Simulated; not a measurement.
# The ZrSi2N4 monolayer under a gate

How does the ZrSi2N4 monolayer take up charge from its gate?

Program: an electronic-structure code. Level of theory: plane-wave DFT, PBE-D3(BJ), built-in PAW, in the first sound run; inputs show where later runs differ. Results are calculated unless marked as measured.

## 1. The structure

The cell holds 7 atoms: 4 N, 2 Si and 1 Zr. Cell: a = 2.920 Å, b = 2.920 Å, c = 45.964 Å, α = 90.0°, β = 90.0°, γ = 120.0°. Vacuum lies along c.

Coordinates:

```cif
data_structure
_symmetry_space_group_name_H-M 'P 1'
_symmetry_Int_Tables_number 1
_cell_length_a 2.9200
_cell_length_b 2.9200
_cell_length_c 45.9642
_cell_angle_alpha 90.000
_cell_angle_beta 90.000
_cell_angle_gamma 120.000
_cell_volume 339.40
loop_
_atom_site_label
_atom_site_type_symbol
_atom_site_fract_x
_atom_site_fract_y
_atom_site_fract_z
_atom_site_occupancy
N1 N 0.00000 0.00000 0.41880 1
Si2 Si 0.33333 0.66667 0.42902 1
N3 N 0.33333 0.66667 0.46709 1
Zr4 Zr 0.00000 0.00000 0.50000 1
N5 N 0.33333 0.66667 0.53291 1
Si6 Si 0.33333 0.66667 0.57098 1
N7 N 0.00000 0.00000 0.58120 1
```

## 2. Relaxation

The starting cell is a guess, so the in-plane lattice and the atoms are relaxed first, with the slab cut off from its images along the normal.

Contents of input.yaml:

```yaml
crystal:
  lattice:
    - [2.92, 0.0, 0.0]
    - [-1.46, 2.5287941791, 0.0]
    - [0.0, 0.0, 45.9641524286]
  atoms:
    - { symbol: "N", position: [0.0, 0.0, 0.4188046332] }
    - { symbol: Si, position: [0.3333333333, 0.6666666667, 0.4290176418] }
    - { symbol: "N", position: [0.3333333333, 0.6666666667, 0.4670907903] }
    - { symbol: Zr, position: [0.0, 0.0, 0.5] }
    - { symbol: "N", position: [0.3333333333, 0.6666666667, 0.5329092097] }
    - { symbol: Si, position: [0.3333333333, 0.6666666667, 0.5709823582] }
    - { symbol: "N", position: [0.0, 0.0, 0.5811953668] }
  periodic: [true, true, false]
kpoints:
  mp_grid: { grid: [12, 12, 1] }
hamiltonian:
  xc: pbe
  dispersion: d3bj
scf:
  occupations: { method: fermi_dirac, width: 0.05 }
  convergence: { dr2_threshold: 1.0e-09 }
relax:
  f_tol: 0.004
  max_steps: 90
  cell: {}
output:
  write_potential: true
  write_density: true
  volumetric_format: npy
```

On the command line:

```bash
$ dft run input.yaml --threads 4 --pin off --max-ram 16384MiB --backend cpu --events-out ev --progress --plain --runs-dir out
```

Numbers of over 12 decimals in the logs are rounded to 6 here.

The log of the run:

```text
Warning: relax.cell: scf.convergence.dr2_threshold = 1e-9 eV is looser than the 2.2951074002e-10 eV advised for a relaxation that steers and ends on the stress (1e-10 eV for each atom of the cell: 7, times the square of relax.cell.stress_2d_tol = 0.05 N/m over 17.5 Å (the atoms' height at the walk's start and 5 Å past either face), 2.863e-2 GPa, over a crystal's default 0.05). What an SCF threshold leaves in a stress goes as its square root, and in the free energy as the threshold itself, and one threshold admits the most on a small cell: [figures from the program's tests cut] Set scf.convergence.dr2_threshold to 2.2951074002e-10 eV or tighter. [rest of the remark cut]
Engine: dft, aarch64-unknown-linux-gnu
Pseudopotentials: kind: paw
Pseudopotential: N, paw, valence charge 5, recommended cutoff 420 eV (normal), N.paw
Pseudopotential: Si, paw, valence charge 4, recommended cutoff 420 eV (normal), Si.paw
Pseudopotential: Zr, paw, valence charge 12, recommended cutoff 420 eV (normal), Zr.paw
Functional definition: PBE
  parameter kappa = 0.804
  parameter beta = 0.066725
  exchange = pbe_x(kappa = kappa, mu = beta*pi^2/3)
  correlation = pbe_c(beta = beta)
Crystal: 7 atoms, lattice volume = 339.403 Å³
Basis set: ecut = 420 eV, 6573 PW (Γ), exchange–correlation on 40×40×640 points (8 copies of the dense FFT grid, shifted against one another)
Bands: 27, of which v1, the nominal top of the filled ones, is band 20 counted from 1 (19 counted from 0)
Symmetry: 12 space group operations
Space group: P-6m2 (ITA 187), of the structure as read, at distance tolerance 7.0e-5 Å
k-points: 19 of 144 (time reversal used)
Non-local potential: N, projectors of the file, l = 0: 2, l = 1: 2, l = 2: 1
Non-local potential: Si, projectors of the file, l = 0: 2, l = 1: 2, l = 2: 2
Non-local potential: Zr, projectors of the file, l = 0: 3, l = 1: 2, l = 2: 2, l = 3: 2
PAW form: soft (Blöchl's): semilocal exchange-correlation on the pseudo side does not see the compensation charge
PAW one-centre angular grid: N, 110 points (default); XC on 64 Gauss nodes
PAW one-centre angular grid: Si, 110 points (default); XC on 64 Gauss nodes
PAW one-centre angular grid: Zr, 590 points (default); XC on 64 Gauss nodes
Initial density: superposition of atomic densities (neutral atoms: chi_scale 0, normalization atom), corrected by the library's trained network
Initial wavefunctions: pseudopotential atomic-orbital guess
Functional: x = pbe(κ = 0.804, μ = 0.219515), c = pbe(β = 0.066725)
SCF iter   1: F=—  HF=-6998.461379 eV  |F-HF|=—  |Δ(HF+E_count)|=         —  Δρ=5.66e-3  dr2=1.16e-1  ethr=1.77e-3  ⟨swp⟩=12.8  Hψ=4410  notcnv=0  defer=7
preconditioner: auto → LDOS  [insulator: Δε(μ)=0.227 eV  Ē_g=11.352 eV  σ=0.050 eV  W_gap=0.81  n_scr=26 (ndim 8)  ℏωp=11.4 eV  f_vac=0.759  D(μ)=0.28/eV (n_scr^D=4)  ε∞_Penn≈2.0  β→1.0]
SCF iter   2: F=—  HF=-6998.525730 eV  |F-HF|=—  |Δ(HF+E_count)|=   6.44e-2  Δρ=1.03e-2  dr2=6.05e-1  ethr=2.91e-4  ⟨swp⟩=4.8  Hψ=1478  notcnv=0  defer=33  recentre
SCF iter   3: F=—  HF=-6998.453094 eV  |F-HF|=—  |Δ(HF+E_count)|=   7.26e-2  Δρ=2.78e-3  dr2=3.14e-2  ethr=2.91e-4  ⟨swp⟩=3.9  Hψ=949  notcnv=0  defer=33
SCF iter   4: F=—  HF=-6998.452225 eV  |F-HF|=—  |Δ(HF+E_count)|=   8.69e-4  Δρ=5.28e-4  dr2=2.91e-3  ethr=7.84e-5  ⟨swp⟩=3.2  Hψ=1065  notcnv=0  defer=33
SCF iter   5: F=—  HF=-6998.452125 eV  |F-HF|=—  |Δ(HF+E_count)|=   1.00e-4  Δρ=2.25e-4  dr2=1.66e-4  ethr=7.26e-6  ⟨swp⟩=3.5  Hψ=1116  notcnv=0  defer=33
SCF iter   6: F=—  HF=-6998.452210 eV  |F-HF|=—  |Δ(HF+E_count)|=   8.46e-5  Δρ=8.60e-5  dr2=2.03e-5  ethr=4.15e-7  ⟨swp⟩=3.3  Hψ=1136  notcnv=0  defer=33
SCF iter   7: F=—  HF=-6998.452089 eV  |F-HF|=—  |Δ(HF+E_count)|=   1.21e-4  Δρ=3.25e-5  dr2=5.20e-6  ethr=5.08e-8  ⟨swp⟩=3.2  Hψ=1102  notcnv=0  defer=33
SCF iter   8: F=—  HF=-6998.452084 eV  |F-HF|=—  |Δ(HF+E_count)|=   4.66e-6  Δρ=8.51e-6  dr2=2.11e-7  ethr=1.30e-8  ⟨swp⟩=3.4  Hψ=930  notcnv=0  defer=33
SCF iter   9: F=—  HF=-6998.452143 eV  |F-HF|=—  |Δ(HF+E_count)|=   5.87e-5  Δρ=2.15e-6  dr2=1.22e-8  ethr=5.29e-10  ⟨swp⟩=3.7  Hψ=1250  notcnv=0  defer=33
SCF iter  10: F=—  HF=-6998.452143 eV  |F-HF|=—  |Δ(HF+E_count)|=   1.56e-8  Δρ=7.80e-7  dr2=1.66e-9  ethr=3.05e-11  ⟨swp⟩=3.6  Hψ=1176  notcnv=0  defer=33
SCF iter  11: F=-6998.452143 eV  HF=-6998.452143 eV  |F-HF|=1.18e-9  |Δ(HF+E_count)|=   4.46e-8  Δρ=2.46e-7  dr2=1.96e-10  ethr=2.50e-12  ⟨swp⟩=12.9  Hψ=4417  notcnv=0
SCF 1 converged in 11 iterations: F = -6998.452143 eV  dr2 = 1.96e-10
  greatest PAW one-centre occupation: 0.996 electrons in one spin orbital (limit 2), on the Zr atom at site 3 (counted from 0), in its partial waves of l = 0
relax step   1: F+E_penalty+E_count = -6998.45214305 eV  Δ(F+E_penalty+E_count) = +0.000e0 eV  max|allowed force component| = 3.462e0 eV/Å  Δτ_max = 0.0000 Å  P = +16.971 N/m  Ω = 339.403 Å³  fix = [c, alpha, beta]  reactions: c +0.000 N/m  (11 SCF iters, accepted)
Crystal: 7 atoms, lattice volume = 348.194 Å³
Basis set: ecut = 420 eV, 6681 PW (Γ), exchange–correlation on 40×40×640 points (8 copies of the dense FFT grid, shifted against one another)
Initial density: handed on by an earlier stage of this run
Initial wavefunctions: those handed on with the density
SCF iter   1: F=—  HF=-6999.936715 eV  |F-HF|=—  |Δ(HF+E_count)|=         —  Δρ=1.71e-2  dr2=1.31e0  ethr=3.10e-3  ⟨swp⟩=14.7  Hψ=3716  notcnv=0  defer=4
preconditioner: auto → Resta (q_TF=auto, 1.902 Å⁻¹)  ε∞=1.9  [insulator: Δε(μ)=0.895 eV  Ē_g=11.683 eV  σ=0.050 eV  W_gap=1.00  n_scr=26 (ndim 8)  ℏωp=11.3 eV  f_vac=0.772  D(μ)=0.00/eV (n_scr^D=0)  ε∞_Penn≈1.9  vacuum switching on, ρ_ref=9.9e-3 e/Å³]
SCF iter   2: F=—  HF=-6999.704399 eV  |F-HF|=—  |Δ(HF+E_count)|=   2.32e-1  Δρ=7.40e-3  dr2=3.71e-1  ethr=3.10e-3  ⟨swp⟩=4.9  Hψ=1282  notcnv=0  defer=24
SCF iter   3: F=—  HF=-6999.655466 eV  |F-HF|=—  |Δ(HF+E_count)|=   4.89e-2  Δρ=5.08e-3  dr2=8.08e-2  ethr=9.27e-4  ⟨swp⟩=5.4  Hψ=1367  notcnv=0  defer=25
SCF iter   4: F=—  HF=-6999.649143 eV  |F-HF|=—  |Δ(HF+E_count)|=   6.32e-3  Δρ=2.78e-3  dr2=1.97e-2  ethr=2.02e-4  ⟨swp⟩=4.2  Hψ=1209  notcnv=0  defer=25
SCF iter   5: F=—  HF=-6999.646569 eV  |F-HF|=—  |Δ(HF+E_count)|=   2.57e-3  Δρ=7.82e-4  dr2=1.34e-3  ethr=4.93e-5  ⟨swp⟩=3.1  Hψ=1145  notcnv=0  defer=25
SCF iter   6: F=—  HF=-6999.646786 eV  |F-HF|=—  |Δ(HF+E_count)|=   2.17e-4  Δρ=2.40e-4  dr2=1.49e-4  ethr=3.36e-6  ⟨swp⟩=3.5  Hψ=1143  notcnv=0  defer=25
SCF iter   7: F=—  HF=-6999.646813 eV  |F-HF|=—  |Δ(HF+E_count)|=   2.75e-5  Δρ=5.68e-5  dr2=6.37e-6  ethr=3.72e-7  ⟨swp⟩=3.3  Hψ=1073  notcnv=0  defer=25
[...]
relax step   5: F+E_penalty+E_count = -6999.84258942 eV  Δ(F+E_penalty+E_count) = -1.483e-3 eV  max|allowed force component| = 1.322e-2 eV/Å  Δτ_max = 0.0051 Å  P = -0.032 N/m  Ω = 364.711 Å³  energy of the carried Pulay correction = -1.566e-2 eV  fix = [c, alpha, beta]  reactions: c +0.000 N/m  (8 SCF iters, accepted)
relax step   6: F+E_penalty+E_count = -6999.84262583 eV  Δ(F+E_penalty+E_count) = -3.641e-5 eV  max|allowed force component| = 1.390e-4 eV/Å  Δτ_max = 0.0003 Å  P = -0.002 N/m  Ω = 364.663 Å³  energy of the carried Pulay correction = -1.563e-2 eV  fix = [c, alpha, beta]  reactions: c +0.000 N/m  (6 SCF iters, accepted)
relax step   7: F+E_penalty+E_count = -6999.86775989 eV  Δ(F+E_penalty+E_count) = -2.513e-2 eV  max|allowed force component| = 1.751e-3 eV/Å  Δτ_max = 0.0000 Å  P = +0.589 N/m  Ω = 364.663 Å³  fix = [c, alpha, beta]  reactions: c +0.000 N/m  stress off target by 5.89e-1 N/m on what of the cell is left free  SCF on the basis re-selected at this cell (its energy is not comparable with the rows above)  (7 SCF iters)
relax step   8: F+E_penalty+E_count = -6999.86761836 eV  Δ(F+E_penalty+E_count) = +1.415e-4 eV  max|allowed force component| = 2.454e-3 eV/Å  Δτ_max = 0.0020 Å  P = +0.046 N/m  Ω = 365.386 Å³  energy of the carried Pulay correction = -4.532e-4 eV  fix = [c, alpha, beta]  reactions: c +0.000 N/m  (8 SCF iters, accepted)
relax step   9: F+E_penalty+E_count = -6999.86808252 eV  Δ(F+E_penalty+E_count) = -4.642e-4 eV  max|allowed force component| = 2.462e-3 eV/Å  Δτ_max = 0.0000 Å  P = +0.050 N/m  Ω = 365.386 Å³  fix = [c, alpha, beta]  reactions: c +0.000 N/m  stress off target by 5.01e-2 N/m on what of the cell is left free  SCF on the basis re-selected at this cell (its energy is not comparable with the rows above)  (5 SCF iters)
relax step  10: F+E_penalty+E_count = -6999.86804515 eV  Δ(F+E_penalty+E_count) = +3.737e-5 eV  max|allowed force component| = 1.567e-5 eV/Å  Δτ_max = 0.0001 Å  P = +0.001 N/m  Ω = 365.451 Å³  energy of the carried Pulay correction = -3.986e-5 eV  fix = [c, alpha, beta]  reactions: c +0.000 N/m  (5 SCF iters, accepted)
iter 1 solved again at ethr=3.63e-7 eV; its pass at ethr=3.10e-3 eV (dr2=1.45e-4 eV) is discarded
SCF iter   1: F=—  HF=-6999.867881 eV  |F-HF|=—  |Δ(HF+E_count)|=         —  Δρ=2.52e-6  dr2=1.19e-8  ethr=3.63e-7  ⟨swp⟩=6.6  Hψ=7189  notcnv=0
eigensolver tolerance schedule: the retry pair's looser diagonalisation over-reported the residual by 12169.07 of it (diagonalisation noise at an unbounded share of the residual, at the tolerance the schedule requests for it); recorded, not acted on — ethr = c·dr2/N_el stays at c = 1.0e-1
preconditioner: auto → Resta (q_TF=auto, 1.887 Å⁻¹)  ε∞=1.9  [insulator: Δε(μ)=1.291 eV  Ē_g=11.603 eV  σ=0.050 eV  W_gap=1.00  n_scr=26 (ndim 8)  ℏωp=11.0 eV  f_vac=0.770  D(μ)=0.00/eV (n_scr^D=0)  ε∞_Penn≈1.9  vacuum switching on, ρ_ref=9.8e-3 e/Å³]
SCF iter   2: F=—  HF=-6999.868089 eV  |F-HF|=—  |Δ(HF+E_count)|=   2.08e-4  Δρ=1.59e-6  dr2=8.81e-9  ethr=2.98e-11  ⟨swp⟩=6.5  Hψ=2222  notcnv=0
SCF iter   3: F=—  HF=-6999.868089 eV  |F-HF|=—  |Δ(HF+E_count)|=   1.37e-9  Δρ=8.53e-7  dr2=1.26e-9  ethr=2.20e-11  ⟨swp⟩=2.9  Hψ=814  notcnv=0
SCF iter   4: F=-6999.868089 eV  HF=-6999.868089 eV  |F-HF|=2.55e-11  |Δ(HF+E_count)|=  6.91e-11  Δρ=6.08e-7  dr2=6.27e-10  ethr=2.50e-12  ⟨swp⟩=19.5  Hψ=5060  notcnv=0
SCF 11 converged in 4 iterations: F = -6999.868089 eV  dr2 = 6.27e-10
relax step  11: F+E_penalty+E_count = -6999.86808945 eV  Δ(F+E_penalty+E_count) = -4.430e-5 eV  max|allowed force component| = 4.865e-5 eV/Å  Δτ_max = 0.0000 Å  P = +0.001 N/m  Ω = 365.451 Å³  fix = [c, alpha, beta]  reactions: c +0.000 N/m  stress off target by 1.01e-3 N/m on what of the cell is left free  SCF on the basis re-selected at this cell (its energy is not comparable with the rows above)  (4 SCF iters)
basis re-selected at this cell: Δ(F+E_penalty+E_count) = -4.430e-5 eV, ΔP = +0.000 N/m vs the last step (what re-selecting the basis moved, of the pressure what is left beyond the Pulay correction that the steps carried, after the strain that the cell walked since its last selection, with what the two solves' SCF thresholds leave and, on support functions, any second-order correction that the steps lacked; it is no m [...]
WARN: The output density's exchange-correlation potential varies sharply where the density is thin. Do not read a vacuum level from v_tot or v_xc, or from such a field of the output density. On a cell that repeats whose density bears no net charge and no dipole along the vacuum's axis use v_es (v_loc + v_h of the components); under efield.dipole_correction with no amplitude use v_es + v_field, which holds any externa [...]
SCF converged after 4 iterations
Free energy (F): -6999.868089 eV
Harris-Foulkes:  -6999.868089 eV  (|F-HF|=2.55e-11)
Internal energy: -6999.868089 eV  (E = F + TS)
E sigma→0 (E₀):  -6999.868089 eV
Entropy (-TS):   -0.000001 eV (-0.000 meV/atom)
Fermi energy:    -5.618453 eV
--- Per-component energies (eV) ---
  E_band       = -706.261668
  E_kinetic    = 959.077739
  E_local      = -161844.070321  (includes V_loc(G=0)·N_el)
  E_nonlocal   = 306.081656
  E_hartree    = 80316.513159
  E_xc         = -518.876727
  E_vxc        = -598.734170  (∫ρ·V_xc dr)
  E_paw        = -4488.644580  (= ΣΔE_a)
  E_vpaw       = -161.642513  (= ΣTr[D̂ρ^β])
  E_aug_tail   = 0.000429  (compensation charges beyond the density's cutoff)
  E_ewald      = 78271.781856
  E_disp       = -1.731301  (pairwise vdW)
  E_smearing   = -0.000001  (= −TS)
  E_closure    = 0.000000  (closes the sum)
  Σ components = -6999.868089   (vs F -6999.868089, Δ=0.00e0)
--- Forces (eV/Å), atoms counted from 1 ---
  atom   1  N     -0.00000000     0.00000000     0.00000985
  atom   2  Si     0.00000000    -0.00000000     0.00001814
  atom   3  N     -0.00000000     0.00000000    -0.00004865
  atom   4  Zr    -0.00000000     0.00000000     0.00000000
  atom   5  N     -0.00000000     0.00000000     0.00004865
  atom   6  Si     0.00000000    -0.00000000    -0.00001814
  atom   7  N     -0.00000000     0.00000000    -0.00000985
  max |Σ_I F_I| component: 2.59e-16 eV/Å
--- 2D stress c σ (N/m, compression-positive) ---
        0.001008       0.000000       0.000000
        0.000000       0.001008       0.000000
        0.000000       0.000000       0.000000
  P = ½ c Tr σ = 0.0010 N/m
--- Band table (eV; the first three rows and the last of 19) ---
  k-point 0: bands = [... 16 lower, -8.4557, -7.2998, -7.2813, -7.2813, -4.1071, -2.2309, -1.9791, -1.3085, ... 3 higher]
  k-point 1: bands = [... 16 lower, -8.3394, -7.4717, -7.3907, -7.1143, -4.0613, -2.2157, -1.9966, -1.2654, ... 3 higher]
  k-point 2: bands = [... 16 lower, -8.0209, -7.6726, -7.6694, -7.1285, -4.3550, -2.0869, -1.6614, -1.1271, ... 3 higher]
  k-point 18: bands = [... 16 lower, -8.9584, -8.6657, -6.9490, -6.1970, -4.3583, -1.5370, -0.8491, 0.4125, ... 3 higher]
  the weakly bound empty levels are not read free of the cell's end (no_gap_told)
--- Relaxed structure (8 steps of the walk, 8 accepted, 3 SCFs on fresh bases) ---
  F+E_penalty+E_count = -6999.86808945 eV   max|allowed force component| = 4.865e-5 eV/Å   (the final SCF, on the basis selected at the relaxed cell)
  cell:  # Å, volume = 365.4505 Å³
    - [3.029977, 0.0, 0.0]
    - [-1.514989, 2.624037, 0.0]
    - [0.0, 0.0, 45.9641524286]
  atoms:
    - { symbol: N, position: [1.057355261855499e-17, -5.135725556199062e-17, 0.424357] }
    - { symbol: Si, position: [0.333333, 0.666667, 0.434753] }
    - { symbol: N, position: [0.333333, 0.666667, 0.472543] }
    - { symbol: Zr, position: [1.057355261855499e-17, -5.135725556199062e-17, 0.500000] }
    - { symbol: N, position: [0.333333, 0.666667, 0.527457] }
    - { symbol: Si, position: [0.333333, 0.666667, 0.565247] }
    - { symbol: N, position: [1.057355261855499e-17, -5.135725556199062e-17, 0.575643] }
```

It took 68 s on 4 threads of Arm Neoverse V1, shared host; peak memory 0.74 GiB; 4.4 min of CPU time.

Relaxation path:

```csv
step,energy less that of the first step (eV),largest force component (eV/Å),volume (Å³)
1,0.0000,3.4622,339.40
2,-1.1945,0.8549,348.19
3,-1.3735,0.6773,362.06
4,-1.3890,0.2122,364.66
5,-1.3904,0.0132,364.71
6,-1.3905,0.0001,364.66
7*,-1.4156,0.0018,364.66
8,-1.4155,0.0025,365.39
9*,-1.4159,0.0025,365.39
10,-1.4159,0.0000,365.45
11*,-1.4159,0.0000,365.45
```

Relaxation steps marked * repeat the geometry before them on a plane-wave basis chosen anew for their cell, so energy and pressure can jump there.

The run keeps the 12 symmetry operations that it works with, so distortions that break them were not tested.

```csv
cell as run,before,after,change
a (Å),2.920,3.030,+3.8 %
b (Å),2.920,3.030,+3.8 %
```

The atoms that moved most (Å, along periodic axes as changes of fractional coordinates times the final cell, across vacuum about the mean position):

```
atom     dx     dy      dz  length
 Si6  0.000  0.000  -0.264   0.264
 Si2  0.000  0.000   0.264   0.264
  N7  0.000  0.000  -0.255   0.255
  N1  0.000  0.000   0.255   0.255
  N5  0.000  0.000  -0.251   0.251
  N3  0.000  0.000   0.251   0.251
```

The relaxed structure:

```xyz
7
Lattice="3.0300 0.0000 0.0000 -1.5150 2.6240 0.0000 0.0000 0.0000 45.9642" Properties=species:S:1:pos:R:3
N     0.0000    0.0000   19.5052
Si    0.0000    1.7494   19.9831
N     0.0000    1.7494   21.7200
Zr    0.0000    0.0000   22.9821
N     0.0000    1.7494   24.2441
Si    0.0000    1.7494   25.9811
N     0.0000    0.0000   26.4589
```

The lattice constant a goes from 2.920 to 3.030 Å.

[end of part 1 of 3]

[Logs are printed without paths, hosts, clocks, repeated set-up lines and the standing remarks that a program may print on its own settings, such as how far it seeks lower states.]

[Hosts, paths, dates, database ids (printed as entryN), source tags and the programs' standing remarks are cut or masked in the printed files.]

[Maps of the electrostatic potential energy from the program leave out the sawtooth potential of an applied field or a dipole correction, so their vacuum need not be flat; planar profiles and work functions include it.]
